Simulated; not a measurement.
## 1T-SnSe2 4 layers, AA: dipole of the cell against applied field, fitted and tested on a withheld row

System: 1T-SnSe2 4 layers, AA, 8 Se and 4 Sn in the cell. Cell as run: a = 3.836, b = 3.836, c = 39.206 Å, angles 90.0, 90.0, 120.0°, 12 atoms. From the study “4-layer 1T-SnSe2 (AA) in a perpendicular field”.

Method: plane-wave DFT, PBE-D3(BJ), built-in PAW (set soft_1); response to a field along the normal, atoms held; PAW set soft_1. The program's warnings: xc potential rough in thin density. Semilocal functionals give gaps that are too small, and excitons are not included. Spin-orbit coupling is left out, which matters for the bands of elements this heavy.

Results; the value marked ? is withheld:

| applied field (V/Å) | dipole of the cell (e·Å) |
| --- | --- |
| -0.1 | -0.1543 |
| 0 | 0.0000 |
| 0.1 | 0.1543 |
| 0.2 | ? |
| 0.3 | 0.4633 |

What dipole of the cell should the row at applied field = 0.2 V/Å hold? Fit a suitable law to the other rows.

**Law.** In a weak field the induced dipole is proportional to the field, so the points should lie on a straight line whose intercept is the permanent dipole. In symbols, p = c0 + c1 F, with dipole of the cell in e·Å.

**Fit.** Least squares on 4 rows: the means are 0.075 for F and 0.115825 for the value; the sums about the means are Sxx = 0.0875 and Sxy = 0.135102. So c1 = Sxy/Sxx = 1.54403 and c0 = 0.115825 − c1 × 0.075 = 2.2857e-5.

| applied field (V/Å) | computed | fit | computed − fit |
| --- | --- | --- | --- |
| -0.1 | -0.1543 | -0.15438 | 0.00008 |
| 0 | 0.0000 | 0.00002 | -0.00002 |
| 0.1 | 0.1543 | 0.15443 | -0.00013 |
| 0.3 | 0.4633 | 0.46323 | 0.00007 |

The slope, 1.54 e Å²/V, is the response of the cell; times 14.40 eV Å it is a polarisability volume α of 22.2 Å³. Over the cell's area of 12.75 Å², 4πα/A = 21.9 Å, which in a slab model is d (1 − 1/ε).

**Prediction.** At applied field = 0.2 V/Å the law predicts 0.30883 e·Å. The computed value is 0.3087 e·Å, 0.00013 below the prediction (under 0.1 % of it). The row lies between fitted rows, so this is an interpolation. The miss is 1.6 times the rms residual of the fit, 0.00008.

Measured cost of this study's runs, whether or not they are used above (PBE-D3(BJ), SnSe2, 12 atoms, k-mesh 12×12×1, cutoff 420 eV), all on 4 threads of Intel Xeon Platinum 8488C (Sapphire Rapids), shared host:

| run | runs | wall time |
| --- | --- | --- |
| SCF, bands and DOS | 1 | 62 s |
| SCF and bands | 4 | 63 to 67 s each |

[Hosts, paths, dates, database ids (printed as entryN), source tags and the programs' standing remarks are cut or masked in the printed files.]

[Maps of the electrostatic potential energy from the program leave out the sawtooth potential of an applied field or a dipole correction, so their vacuum need not be flat; planar profiles and work functions include it.]
